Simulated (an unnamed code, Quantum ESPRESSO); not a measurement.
# Zr2CCl2 MXene, 1 layer: biaxial strain by an ASE script, part 2 of 2

Aim: band edges, gap and stiffness of Zr2CCl2 MXene, 1 layer under biaxial strain.

Quantum ESPRESSO 7.5; plane-wave DFT, PBE, GBRV ultrasoft pseudopotentials; geometry by the unnamed code with PAW datasets.

So far: Starting point; Geometry from the unnamed code.

### Step 3. The script

Under ESM bc1 levels count from the vacuum, or from the mean of the two vacuum levels where the sheet has a dipole, so band edges at unlike strains can be compared.

Level of this step: plane-wave DFT, PBE, GBRV ultrasoft pseudopotentials (Quantum ESPRESSO 7.5).

run.py

```python
import json
import numpy as np
from ase import Atoms
from ase.calculators.espresso import Espresso, EspressoProfile

profile = EspressoProfile(command='mpirun -n 4 pw.x -nk 4', pseudo_dir='../pseudo')
pseudopotentials = {'C': 'c_pbe_v1.2.uspp.F.UPF', 'Cl': 'cl_pbe_v1.4.uspp.F.UPF', 'Zr': 'zr_pbe_v1.uspp.F.UPF'}
system = {'ecutwfc': 40, 'ecutrho': 200, 'occupations': 'smearing', 'smearing': 'fd', 'degauss': 0.002}


def calculator(name, kpts, **extra):
    data = dict(control=dict(tprnfor=True, verbosity='high', disk_io='none'),
                system=system | extra,
                electrons=dict(conv_thr=1e-09, mixing_beta=0.4, mixing_mode='plain',
                               electron_maxstep=100))
    return Espresso(profile=profile, directory=name, pseudopotentials=pseudopotentials, kpts=kpts, input_data=data)


def centre(atoms):
    z = atoms.positions[:, 2]
    atoms.positions[:, 2] -= (z.max() + z.min()) / 2  # ESM wants the slab about z = 0
    return atoms

sheet = Atoms(
    ['Cl', 'Zr', 'C', 'Zr', 'Cl'],
    scaled_positions=[
        [0.3333333333, 0.6666666667, 0.3585593598],
        [0.6666666667, 0.3333333333, 0.4434129728],
        [0.0000000000, 0.0000000000, 0.4999999994],
        [0.3333333333, 0.6666666667, 0.5565870287],
        [0.6666666667, 0.3333333333, 0.6414406394]],
    cell=[
        [3.440269438075, 0.000000000000, 0.000000000000],
        [-1.720134719037, 2.979360729236, 0.000000000000],
        [0.000000000000, 0.000000000000, 21.132838514500]],
    pbc=True)

rows = []
for strain in [-0.03, -0.015, 0.0, 0.015, 0.03]:
    atoms = sheet.copy()
    atoms.set_cell(sheet.cell.array * [[1 + strain], [1 + strain], [1]], scale_atoms=True)
    atoms = centre(atoms)
    atoms.calc = calculator(f's{strain:+.3f}', (12, 12, 1), assume_isolated='esm', esm_bc='bc1', nbnd=25)
    energy = atoms.get_potential_energy()
    levels = np.array([atoms.calc.get_eigenvalues(kpt=i) for i in range(len(atoms.calc.get_ibz_k_points()))])
    top, bottom = levels[:, 20].max(), levels[:, 21].min()
    direct = (levels[:, 21] - levels[:, 20]).min()
    rows.append([strain, energy, top, bottom, direct])
    print(f'strain {strain:+.3f}: E = {energy:.5f} eV, valence top {top:.3f}, conduction bottom {bottom:.3f}, '
          f'gap {bottom - top:.3f}, least direct gap {direct:.3f} eV')

x, energy, top, bottom, direct = np.array(rows).T
area = np.linalg.norm(np.cross(*sheet.cell[:2]))
stiffness = np.polyfit(x, energy, 2)[0] / area * 16.0218  # C11 + C12, heights clamped
print(f'valence and conduction edges move by {np.polyfit(x, top, 1)[0]:.2f} and {np.polyfit(x, bottom, 1)[0]:.2f} eV per unit biaxial strain')
print(f'C11 + C12 with clamped heights: {stiffness:.1f} N/m')
json.dump(dict(rows=rows, stiffness=stiffness), open('result.json', 'w'))
```

Started as:

```bash
$ OMP_NUM_THREADS=1 python run.py
```

Log:

```text
strain -0.030: E = -3767.74480 eV, valence top -3.680, conduction bottom -4.223, gap -0.544, least direct gap 0.000 eV
strain -0.015: E = -3767.86586 eV, valence top -3.724, conduction bottom -4.258, gap -0.534, least direct gap 0.000 eV
strain +0.000: E = -3767.90439 eV, valence top -3.774, conduction bottom -4.319, gap -0.545, least direct gap 0.000 eV
strain +0.015: E = -3767.86881 eV, valence top -3.829, conduction bottom -4.412, gap -0.583, least direct gap 0.000 eV
strain +0.030: E = -3767.76661 eV, valence top -3.890, conduction bottom -4.505, gap -0.615, least direct gap 0.000 eV
valence and conduction edges move by -3.50 and -4.78 eV per unit biaxial strain
C11 + C12 with clamped heights: 258.4 N/m
```

The input that ASE wrote for the first run, and its log:

```
&CONTROL
   verbosity        = 'high'
   tprnfor          = .true.
   disk_io          = 'none'
   pseudo_dir       = '../pseudo'
/
&SYSTEM
   nbnd             = 25
   ecutwfc          = 40
   ecutrho          = 200
   occupations      = 'smearing'
   degauss          = 0.002
   smearing         = 'fd'
   assume_isolated  = 'esm'
   esm_bc           = 'bc1'
   ntyp             = 3
   nat              = 5
   ibrav            = 0
/
&ELECTRONS
   electron_maxstep = 100
   conv_thr         = 1e-09
   mixing_mode      = 'plain'
   mixing_beta      = 0.4
/
&IONS
/
&CELL
/
&FCP
/
&RISM
/
ATOMIC_SPECIES
Cl 35.45 cl_pbe_v1.4.uspp.F.UPF
Zr 91.224 zr_pbe_v1.uspp.F.UPF
C 12.011 c_pbe_v1.2.uspp.F.UPF

K_POINTS automatic
12 12 1  0 0 0

CELL_PARAMETERS angstrom
3.33706135493275 0.00000000000000 0.00000000000000
-1.66853067746589 2.88997990735892 0.00000000000000
0.00000000000000 0.00000000000000 21.13283851450000

ATOMIC_POSITIONS angstrom
Cl -0.0000000002 1.9266532717 -2.9890422003  
Zr 1.6685306776 0.9633266357 -1.1958444994  
C 0.0000000000 0.0000000000 -0.0000000042  
Zr -0.0000000002 1.9266532717 1.1958445480  
Cl 1.6685306776 0.9633266357 2.9890422003
```

```text
Program PWSCF v.7.5 starts
[citation notice left out]

     Parallel version (MPI & OpenMP), running on       4 processor cores
     Number of MPI processes:                 4
     Threads/MPI process:                     1

     MPI processes distributed on     1 nodes
[... 1 line left out ...]

Warning: card &CELL ignored
Warning: card &FCP ignored
Warning: card &RISM ignored

     Current dimensions of program PWSCF are:
     Max number of different atomic species (ntypx) = 10
     Max number of k-points (npk) =  40000
     Max angular momentum in pseudopotentials (lmaxx) =  4
     Message from routine setup:
     using ibrav=0 with symmetry is DISCOURAGED, use correct ibrav instead

     K-points division:     npool     =       4
     Subspace diagonalization in iterative solution of the eigenvalue problem:
     a serial algorithm will be used

     G-vector sticks info
     --------------------
     sticks:   dense  smooth     PW     G-vecs:    dense   smooth      PW
     Sum         559     433    127                65717    46949    7763

     Using Slab Decomposition

     bravais-lattice index     =            0
     lattice parameter (alat)  =       6.3061  a.u.
     unit-cell volume          =    1375.3507 (a.u.)^3
     number of atoms/cell      =            5
     number of atomic types    =            3
     number of electrons       =        42.00
     number of Kohn-Sham states=           25
     kinetic-energy cutoff     =      40.0000  Ry
     charge density cutoff     =     200.0000  Ry
     scf convergence threshold =      1.0E-09
     mixing beta               =       0.4000
     number of iterations used =            8  plain     mixing
     Exchange-correlation= SLA  PW   PBE  PBE
                           (   1   4   3   4   0   0   0)

     Effective Screening Medium Method
     =================================
     Boundary Conditions: Vacuum-Slab-Vacuum
     total charge in unit cell        =   0.0000
     grid points for fit at edges     =        4

[... 10 lines left out ...]
     PseudoPot. # 1 for Cl read from file:
     ../pseudo/cl_pbe_v1.4.uspp.F.UPF
     Pseudo is Ultrasoft + core correction, Zval =  7.0
     Generated by new atomic code, or converted to UPF format
     Using radial grid of  909 points,  6 beta functions with:
                l(1) =   0
                l(2) =   0
                l(3) =   1
                l(4) =   1
                l(5) =   2
                l(6) =   2
     Q(r) pseudized with  8 coefficients,  rinner =    1.300   1.300   1.300
                                                       1.300   1.300

     PseudoPot. # 2 for Zr read from file:
     ../pseudo/zr_pbe_v1.uspp.F.UPF
     Pseudo is Ultrasoft + core correction, Zval = 12.0
     Generated by new atomic code, or converted to UPF format
     Using radial grid of  887 points,  6 beta functions with:
                l(1) =   0
[... 844 lines left out ...]

     negative rho (up, down):  1.495E-01 0.000E+00

     Forces acting on atoms (cartesian axes, Ry/au):

     atom    1 type  1   force =     0.00000000   -0.00000000   -0.01295569
     atom    2 type  2   force =     0.00000000    0.00000000   -0.01371004
     atom    3 type  3   force =     0.00000000    0.00000000    0.00000000
     atom    4 type  2   force =     0.00000000   -0.00000000    0.01371004
     atom    5 type  1   force =     0.00000000    0.00000000    0.01295569
     The non-local contrib.  to forces
     atom    1 type  1   force =     0.00000000    0.00000000    0.18996037
     atom    2 type  2   force =     0.00000000   -0.00000000    0.02770224
     atom    3 type  3   force =     0.00000000    0.00000000    0.00000000
     atom    4 type  2   force =     0.00000000    0.00000000   -0.02770224
     atom    5 type  1   force =    -0.00000000   -0.00000000   -0.18996037
     The ionic contribution  to forces
     atom    1 type  1   force =     0.00000000   -0.00000000  -87.67999944
     atom    2 type  2   force =    -0.00000000    0.00000000  -67.84136841
     atom    3 type  3   force =    -0.00000000    0.00000000   -0.00000033
     atom    4 type  2   force =     0.00000000   -0.00000000   67.84136889
     atom    5 type  1   force =    -0.00000000    0.00000000   87.67999928
     The local contribution  to forces
     atom    1 type  1   force =     0.00000000   -0.00000000   87.48026445
     atom    2 type  2   force =    -0.00000001    0.00000001   67.80797576
     atom    3 type  3   force =    -0.00000000   -0.00000000   -0.00000079
     atom    4 type  2   force =     0.00000002   -0.00000001  -67.80798771
     atom    5 type  1   force =    -0.00000000    0.00000000  -87.48026764
     The core correction contribution to forces
     atom    1 type  1   force =    -0.00000000    0.00000000   -0.00315284
     atom    2 type  2   force =     0.00000000   -0.00000000   -0.00805522
     atom    3 type  3   force =    -0.00000000    0.00000000   -0.00000000
     atom    4 type  2   force =    -0.00000000    0.00000000    0.00805538
     atom    5 type  1   force =     0.00000000   -0.00000000    0.00315284
     The Hubbard contrib.    to forces
     atom    1 type  1   force =     0.00000000    0.00000000    0.00000000
     atom    2 type  2   force =     0.00000000    0.00000000    0.00000000
     atom    3 type  3   force =     0.00000000    0.00000000    0.00000000
     atom    4 type  2   force =     0.00000000    0.00000000    0.00000000
     atom    5 type  1   force =     0.00000000    0.00000000    0.00000000
     The SCF correction term to forces
     atom    1 type  1   force =     0.00000000   -0.00000000   -0.00002990
     atom    2 type  2   force =    -0.00000000   -0.00000000    0.00002994
     atom    3 type  3   force =     0.00000000    0.00000000   -0.00000000
     atom    4 type  2   force =     0.00000000    0.00000000   -0.00002994
     atom    5 type  1   force =    -0.00000000   -0.00000000    0.00002990

     Total force =     0.026676     Total SCF correction =     0.000060
     Message from routine punch:
     Nothing written, as per user request (disk_io='none')

[... 1 line left out ...]

[... 1 line left out ...]

[... 1 line left out ...]

[... 3 lines left out ...]

[... 1 line left out ...]

[... 2 lines left out ...]

[... 1 line left out ...]

[... 1 line left out ...]

=------------------------------------------------------------------------------=
   JOB DONE.
=------------------------------------------------------------------------------=
```

This step gave:

| Quantity | Value |
| --- | --- |
| biaxial stiffness | 258.4 N/m |

Table of band edge from the vacuum level by biaxial strain:

| biaxial strain (%) | valence top (eV) | conduction bottom (eV) |
| --- | --- | --- |
| -3.00 | -3.68 | -4.22 |
| -1.50 | -3.72 | -4.26 |
| 0.00 | -3.77 | -4.32 |
| 1.50 | -3.83 | -4.41 |
| 3.00 | -3.89 | -4.50 |

Gap against biaxial strain:

| biaxial strain (%) | on the mesh (eV) | least direct (eV) |
| --- | --- | --- |
| -3.00 | -0.544 | 0 |
| -1.50 | -0.534 | 0 |
| 0.00 | -0.545 | 0 |
| 1.50 | -0.583 | 0 |
| 3.00 | -0.615 | 0 |

Table of energy over the lowest by biaxial strain:

| biaxial strain (%) | energy over the lowest (meV) |
| --- | --- |
| -3.00 | 160 |
| -1.50 | 38.5 |
| 0.00 | 0 |
| 1.50 | 35.6 |
| 3.00 | 138 |

### Step 4. The script: PBE, SG15 norm-conserving

Level of this step: plane-wave DFT, PBE, SG15 norm-conserving pseudopotentials (Quantum ESPRESSO 7.5).

run.py, as its differences from the input of step 3:

```diff
@@ -6,4 +6,4 @@
 profile = EspressoProfile(command='mpirun -n 4 pw.x -nk 4', pseudo_dir='../pseudo')
-pseudopotentials = {'C': 'c_pbe_v1.2.uspp.F.UPF', 'Cl': 'cl_pbe_v1.4.uspp.F.UPF', 'Zr': 'zr_pbe_v1.uspp.F.UPF'}
-system = {'ecutwfc': 40, 'ecutrho': 200, 'occupations': 'smearing', 'smearing': 'fd', 'degauss': 0.002}
+pseudopotentials = {'C': 'C_ONCV_PBE-1.2.upf', 'Cl': 'Cl_ONCV_PBE-1.2.upf', 'Zr': 'Zr_ONCV_PBE-1.2.upf'}
+system = {'ecutwfc': 60, 'ecutrho': 240, 'occupations': 'smearing', 'smearing': 'fd', 'degauss': 0.002}
```

Started as:

```bash
$ OMP_NUM_THREADS=1 python run.py
```

Log:

```text
strain -0.030: E = -3565.79010 eV, valence top -3.670, conduction bottom -4.216, gap -0.546, least direct gap 0.000 eV
strain -0.015: E = -3565.91534 eV, valence top -3.715, conduction bottom -4.251, gap -0.535, least direct gap 0.000 eV
strain +0.000: E = -3565.95776 eV, valence top -3.765, conduction bottom -4.314, gap -0.548, least direct gap 0.000 eV
strain +0.015: E = -3565.92573 eV, valence top -3.821, conduction bottom -4.407, gap -0.586, least direct gap 0.000 eV
strain +0.030: E = -3565.82678 eV, valence top -3.884, conduction bottom -4.500, gap -0.617, least direct gap 0.000 eV
valence and conduction edges move by -3.56 and -4.84 eV per unit biaxial strain
C11 + C12 with clamped heights: 259.4 N/m
```

Numbers from this step:

```
biaxial stiffness : 259.4 N/m
```

Band edge from the vacuum level against biaxial strain:

| biaxial strain (%) | valence top (eV) | conduction bottom (eV) |
| --- | --- | --- |
| -3.00 | -3.67 | -4.22 |
| -1.50 | -3.72 | -4.25 |
| 0.00 | -3.77 | -4.31 |
| 1.50 | -3.82 | -4.41 |
| 3.00 | -3.88 | -4.50 |

Gap against biaxial strain:

| biaxial strain (%) | on the mesh (eV) | least direct (eV) |
| --- | --- | --- |
| -3.00 | -0.546 | 0 |
| -1.50 | -0.535 | 0 |
| 0.00 | -0.548 | 0 |
| 1.50 | -0.586 | 0 |
| 3.00 | -0.617 | 0 |

Table of energy over the lowest by biaxial strain:

| biaxial strain (%) | energy over the lowest (meV) |
| --- | --- |
| -3.00 | 168 |
| -1.50 | 42.4 |
| 0.00 | 0 |
| 1.50 | 32.0 |
| 3.00 | 131 |

### Step 5. By hand

Under equal strain ε in the plane, E = A (C11 + C12) ε². From the points at ±1.5 %: d²E/dε² = (38.54 + 35.58 − 2 × 0.00) meV / 0.015² = 329 eV, and 329/(2 × 10.250 Å²) × 16.02 = 257 N/m.

### Step 6. Summary of results

| Property | Result |
| --- | --- |
| C11 + C12, heights clamped, PBE, GBRV ultrasoft | 258 N/m |
| C11 + C12, heights clamped, PBE, SG15 norm-conserving | 259 N/m |

In words: The sheet's biaxial stiffness comes to 258 N/m (PBE, GBRV ultrasoft). The bands overlap at every strain: the sheet is a metal, and edges by band count are no gaps. Heights are clamped under strain, which makes a sheet with several atomic planes too stiff. Semilocal gaps are too small. Spin-orbit coupling is left out; depending on the atoms that carry the levels of interest, it can split and shift them by tens to hundreds of meV.

[Logs are printed without paths, hosts, clocks, repeated set-up lines and the standing remarks that a program may print on its own settings, such as how far it seeks lower states.]

[Hosts, paths, dates, database ids (printed as entryN), source tags and the programs' standing remarks are cut or masked in the printed files.]

[Maps of the electrostatic potential energy from the unnamed code leave out the sawtooth potential of an applied field or a dipole correction, so their vacuum need not be flat; planar profiles and work functions include it.]
